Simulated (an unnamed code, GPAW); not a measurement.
# Alpha-Al2Se3 ferroelectric layer monolayer: converging a work function, part 2 of 2

Wanted: a convergence study on the slab alpha-Al2Se3 ferroelectric layer monolayer. Where a layer proves gapped, the work function hangs on where the smearing puts the Fermi level, and the band edges take its place.

GPAW 26.7.0 and the unnamed code; unnamed-code plane waves; layer without images along its normal, relaxation of atoms and in-plane cell (the session's first sound run).

So far, upper work function (eV): step 3 (the slab's potential) 5.62; step 6 (cutoff 700 eV) 5.62.

## (7) K mesh 3×3

The mesh in the plane samples the bands: a metal's Fermi level needs it dense, and band edges must lie on it.

File run.py:

```python
import json
import numpy as np
from ase import Atoms
from gpaw import GPAW, PW

slab = Atoms(
    ['Se', 'Al', 'Se', 'Al', 'Se'],
    positions=[
        [0.00000, -0.00000, 7.00000],
        [-0.00000, 2.18704, 8.13288],
        [-0.00000, 2.18704, 10.46111],
        [1.89404, 1.09352, 12.04411],
        [0.00000, -0.00000, 13.26585]],
    cell=[[3.78807, -0.0, -0.0], [-1.89404, 3.28057, -0.0], [-0.0, -0.0, 20.2659]],
    pbc=[True, True, False])

slab.calc = GPAW(mode=PW(400), xc='PBE', kpts={'size': (3, 3, 1), 'gamma': True},
                 occupations={'name': 'fermi-dirac', 'width': 0.05}, nbands='140%',
                 convergence={'density': 1e-05}, maxiter=200,
                 poissonsolver={'dipolelayer': 'xy'},
                 symmetry={'tolerance': 1e-3}, txt='slab.txt')
result = {}
energy = slab.get_potential_energy()
fermi = slab.calc.get_fermi_level()
v = slab.calc.get_electrostatic_potential().mean((0, 1)) - fermi
n = slab.calc.get_pseudo_density().mean((0, 1))
L = slab.cell[2, 2]
z = np.arange(len(v)) * L / len(v)
low, high = slab.positions[:, 2].min(), slab.positions[:, 2].max()
below, above = np.interp([low - 4.8, high + 4.8], z, v)
slopes = [np.interp(x, z, np.gradient(v, z)) for x in (low - 4.8, high + 4.8)]
eps = np.array([[slab.calc.get_eigenvalues(k, s) for k in range(len(slab.calc.get_ibz_k_points()))]
                for s in range(slab.calc.get_number_of_spins())]) - fermi
top, bottom = eps[eps < 0].max(), eps[eps > 0].min()
dipole = slab.get_dipole_moment()[2]
print(f'energy {energy:.4f} eV, Fermi level {fermi:.4f} eV, dipole {dipole:.5f} e A')
print(f'potential 4.8 A off the faces, from the Fermi level: lower {below:.4f} eV, upper {above:.4f} eV')
print(f'slope of the potential there: lower {slopes[0]:.5f}, upper {slopes[1]:.5f} eV/A')
print(f'nearest levels on the mesh: {top:.4f} and {bottom:.4f} eV')
print('magnetic moment', round(slab.get_magnetic_moment(), 3))
result.update(energy=energy, fermi=fermi, dipole=dipole, below=below, above=above, slopes=slopes, edges=[top, bottom],
              z=z.tolist(), v=v.tolist(), n=n.tolist(), positions=slab.positions.tolist(),
              forces=slab.get_forces(apply_constraint=False).tolist(), moments=slab.get_magnetic_moments().tolist())
json.dump(result, open('result.json', 'w'))
```

Launch:

```bash
OMP_NUM_THREADS=1 OPENBLAS_NUM_THREADS=1 python run.py
```

The run finished with changed settings (kpts = [3, 3]); it serves as a test.

The two runs compared:

```
                     quantity  this run  sound run  difference
dipole along the normal (e·Å)  -0.11663   -0.11836     0.00173
     upper work function (eV)    5.5500     5.6164     -0.0663
     lower work function (eV)    3.8483     3.8894     -0.0411
 upper ionisation energy (eV)    6.4657     6.4777     -0.0119
```

The two runs differ clearly in the upper work function: 5.55 eV against 5.62 eV.

## (8) K mesh 5×5

run.py, as its differences from that of step 7:

```diff
@@ -16,3 +16,3 @@
 
-slab.calc = GPAW(mode=PW(400), xc='PBE', kpts={'size': (3, 3, 1), 'gamma': True},
+slab.calc = GPAW(mode=PW(400), xc='PBE', kpts={'size': (5, 5, 1), 'gamma': True},
                  occupations={'name': 'fermi-dirac', 'width': 0.05}, nbands='140%',
```

The run finished with changed settings (kpts = [5, 5]); it serves as a test.

Side by side:

```
                     quantity  this run  sound run  difference
dipole along the normal (e·Å)  -0.11818   -0.11836      1.8e-4
     upper work function (eV)    5.6032     5.6164     -0.0131
     lower work function (eV)    3.8790     3.8894     -0.0104
 upper ionisation energy (eV)    6.5174     6.4777      0.0397
```

One result that differs is the upper ionisation energy, 6.52 eV against 6.48 eV.

## (9) K mesh 14×14: kpts = [14, 14]

run.py, as its differences from that of step 8:

```diff
@@ -16,3 +16,3 @@
 
-slab.calc = GPAW(mode=PW(400), xc='PBE', kpts={'size': (5, 5, 1), 'gamma': True},
+slab.calc = GPAW(mode=PW(400), xc='PBE', kpts={'size': (14, 14, 1), 'gamma': True},
                  occupations={'name': 'fermi-dirac', 'width': 0.05}, nbands='140%',
```

This step gave:

```yaml
dipole_along_the_normal: -0.1184 e·Å
levels_nearest_the_fermi_level_on_the_mesh: -0.8644, 0.8195 eV from the Fermi level
upper_work_function: 5.616 eV
upper_ionisation_energy: 6.481 eV
```

The electrostatic potential energy of an electron (without an applied field's), less the Fermi level, planar mean oscillates, so the rows of the table below give means over windows of 0.5 Å about each position, cut where the curve ends. Its maxima inside the range that stand out by 2 % of the span (Å: eV): 7.71: -9.03, 9.39: 1.49, 11.29: -2.95, 12.56: -6.30, 18.26: 5.62. Its minima: 7.07: -17.0, 8.02: -9.90, 10.45: -14.6, 12.03: -8.32, 13.19: -14.9.

The electrostatic potential energy of an electron (without an applied field's), less the Fermi level, planar mean by z; means over each step:

z (Å), electrostatic potential energy of an electron (without an applied field's), less the Fermi level, planar mean (eV) and a bar from the least value:
```
      0.0        4.4 ############################
      0.5        3.9 ############################
      1.0        3.9 ############################
      1.5        3.9 ############################
      2.0        3.9 ############################
      2.5        3.9 ############################
      3.0        3.9 ############################
      3.5        3.9 ############################
      4.0        3.9 ############################
      4.5        3.9 ############################
      5.0        3.8 ###########################
      5.5        3.3 ###########################
      6.0        1.4 ########################
      6.5       -5.7 ##############
      7.0      -15.6 
      7.5      -10.8 #######
      8.0       -9.6 #########
      8.5       -6.0 ##############
      9.0       -0.3 ######################
      9.5        0.9 #######################
     10.0       -5.3 ###############
     10.5      -13.0 ####
     11.0       -5.5 ##############
     11.5       -4.2 ################
     12.0       -7.7 ###########
     12.5       -6.8 ############
     13.0      -11.6 ######
     13.5      -10.3 ########
     14.0        0.4 #######################
     14.5        4.4 ############################
     15.0        5.3 ##############################
     15.5        5.6 ##############################
     16.0        5.6 ##############################
     16.5        5.6 ##############################
     17.0        5.6 ##############################
     17.5        5.6 ##############################
     18.0        5.6 ##############################
     18.5        5.6 ##############################
     19.0        5.6 ##############################
     19.5        5.6 ##############################
     20.0        5.4 ##############################
```

The highest filled level lies 0.864 eV under the Fermi level, so the ionisation energy from the upper face is 5.616 + 0.864 = 6.481 eV, against 6.478 eV in the base run.

## (10) Scheme Methfessel-Paxton of order 0 (Gaussian), smearing 0.2

Smearing changes the occupations near the Fermi level, and with them the level itself. Smearing helps the SCF of a metal converge, but it blurs occupations at band edges near the Fermi level.

run.py, as its differences from that of step 9:

```diff
@@ -16,4 +16,4 @@
 
-slab.calc = GPAW(mode=PW(400), xc='PBE', kpts={'size': (14, 14, 1), 'gamma': True},
-                 occupations={'name': 'fermi-dirac', 'width': 0.05}, nbands='140%',
+slab.calc = GPAW(mode=PW(400), xc='PBE', kpts={'size': (9, 9, 1), 'gamma': True},
+                 occupations={'name': 'methfessel-paxton', 'width': 0.2}, nbands='140%',
                  convergence={'density': 1e-05}, maxiter=200,
```

This step gave:

| Item | Value |
| --- | --- |
| levels nearest the Fermi level on the mesh | -0.8570, 0.8584 eV from the Fermi level |
| upper work function | 5.621 eV |
| lower work function | 3.894 eV |
| upper ionisation energy | 6.478 eV |

The highest filled level lies 0.857 eV under the Fermi level, so the ionisation energy from the upper face is 5.621 + 0.857 = 6.478 eV, against 6.478 eV in the base run.

## (11) Result by level

The series side by side:

```
no.                                                           run  upper ionisation energy (eV)
  1                                                            pw                         6.478
  2                                                    cutoff 700                         6.476
  3                                                  k mesh 14×14                         6.481
  4  scheme Methfessel-Paxton of order 0 (Gaussian), smearing 0.2                         6.478
```

## (12) Without the dipole layer

The dipole layer is taken out and the cell repeats along the normal.

run.py, as its differences from that of step 10:

```diff
@@ -14,8 +14,7 @@
     cell=[[3.78807, -0.0, -0.0], [-1.89404, 3.28057, -0.0], [-0.0, -0.0, 20.2659]],
-    pbc=[True, True, False])
+    pbc=[True, True, True])
 
 slab.calc = GPAW(mode=PW(400), xc='PBE', kpts={'size': (9, 9, 1), 'gamma': True},
-                 occupations={'name': 'methfessel-paxton', 'width': 0.2}, nbands='140%',
+                 occupations={'name': 'fermi-dirac', 'width': 0.05}, nbands='140%',
                  convergence={'density': 1e-05}, maxiter=200,
-                 poissonsolver={'dipolelayer': 'xy'},
                  symmetry={'tolerance': 1e-3}, txt='slab.txt')
```

The run finished. A setting was moved off its sound value on purpose, so it serves as a test and not as the result.

The fault put into the input: no dipole layer on a slab with a dipole, so the vacuum potential tilts and no work function is defined (dipole = false and pbc_z = true).

The two runs compared:

```
                     quantity  this run  sound run  difference
dipole along the normal (e·Å)  -0.19550   -0.11836     -0.0771
```

One result that differs is the dipole along the normal, -0.195 e·Å against -0.118 e·Å.

## (13) Side by side

Results are gathered.

This step: comparison of work functions, dipole (GPAW 26.7.0).

Ladder, by row:

```
   step  code  work function, upper (eV)  work function, lower (eV)  dipole (e Å)
     pw  GPAW                      5.616                      3.889       -0.1184
ecut200  GPAW                      5.623                      3.889       -0.1188
ecut300  GPAW                      5.617                      3.888       -0.1184
ecut700  GPAW                      5.615                      3.889       -0.1183
     k3  GPAW                       5.55                      3.848       -0.1166
     k5  GPAW                      5.603                      3.879       -0.1182
    k14  GPAW                      5.616                      3.889       -0.1184
  smear  GPAW                      5.621                      3.894       -0.1184
  nodip  GPAW                          -                          -       -0.1955
```

## (14) A changed run

One more run, with changed settings.

This step: GPAW, PAW setups; slab in vacuum (GPAW 26.7.0).

run.py, as its differences from that of step 12:

```diff
@@ -14,7 +14,8 @@
     cell=[[3.78807, -0.0, -0.0], [-1.89404, 3.28057, -0.0], [-0.0, -0.0, 20.2659]],
-    pbc=[True, True, True])
+    pbc=[True, True, False])
 
-slab.calc = GPAW(mode=PW(400), xc='PBE', kpts={'size': (9, 9, 1), 'gamma': True},
+slab.calc = GPAW(mode=PW(400), xc='PBE', kpts={'size': (1, 1, 1), 'gamma': True},
                  occupations={'name': 'fermi-dirac', 'width': 0.05}, nbands='140%',
-                 convergence={'density': 1e-05}, maxiter=200,
+                 convergence={'density': 1e-05}, maxiter=75,
+                 poissonsolver={'dipolelayer': 'xy'},
                  symmetry={'tolerance': 1e-3}, txt='slab.txt')
```

The run finished. A setting was moved off its sound value on purpose, so it serves as a test and not as the result.

The fault put into the input: one k-point (kpts = [1, 1]).

Side by side:

```
                     quantity   this run  sound run  difference
dipole along the normal (e·Å)  -0.071119   -0.11836      0.0472
     upper work function (eV)     5.3900     5.6164      -0.226
     lower work function (eV)     4.3511     3.8894       0.462
 upper ionisation energy (eV)     6.4524     6.4777     -0.0252
```

The two runs differ clearly in the dipole along the normal: -0.0711 e·Å against -0.118 e·Å.

## (15) What came out

```
work function, upper and lower face (Fermi level placed in the gap by the smearing) : 5.616 and 3.889 eV
ionisation energy from the upper face (highest filled level on the mesh)            : 6.48 eV
electron affinity from the upper face (lowest empty Kohn-Sham level on the mesh)    : 4.76 eV
dipole along the normal                                                             : -0.118 e Å
```

With plane waves and PBE the ionisation energy from the upper face is 6.48 eV and the Kohn-Sham electron affinity 4.76 eV. The two faces differ by 1.7 eV, the step that the slab's dipole makes (e p/(ε0 A) gives 1.7 eV), so the dipole layer is needed. The levels nearest the Fermi level on the mesh lie 1.72 eV apart, so the slab is gapped there: the smearing puts the Fermi level inside the gap, and from either face the ionisation energy is the work function plus 0.86 eV. Both are Kohn-Sham levels on the mesh, and semilocal gaps are too small, so the affinity tends to come out too large and the ionisation energy too small. Work functions of a gapped slab move with the place of the Fermi level in the gap; over the runs without a planted fault the highest filled level on the mesh lies 6.47 (k3) to 6.52 eV (k5) under the upper vacuum level. The layer's cell and atoms come from the relaxation; spin-orbit coupling and temperature are left out.

[Logs are printed without paths, hosts, clocks, repeated set-up lines and the standing remarks that a program may print on its own settings, such as how far it seeks lower states.]

[Hosts, paths, dates, database ids (printed as entryN), source tags and the programs' standing remarks are cut or masked in the printed files.]
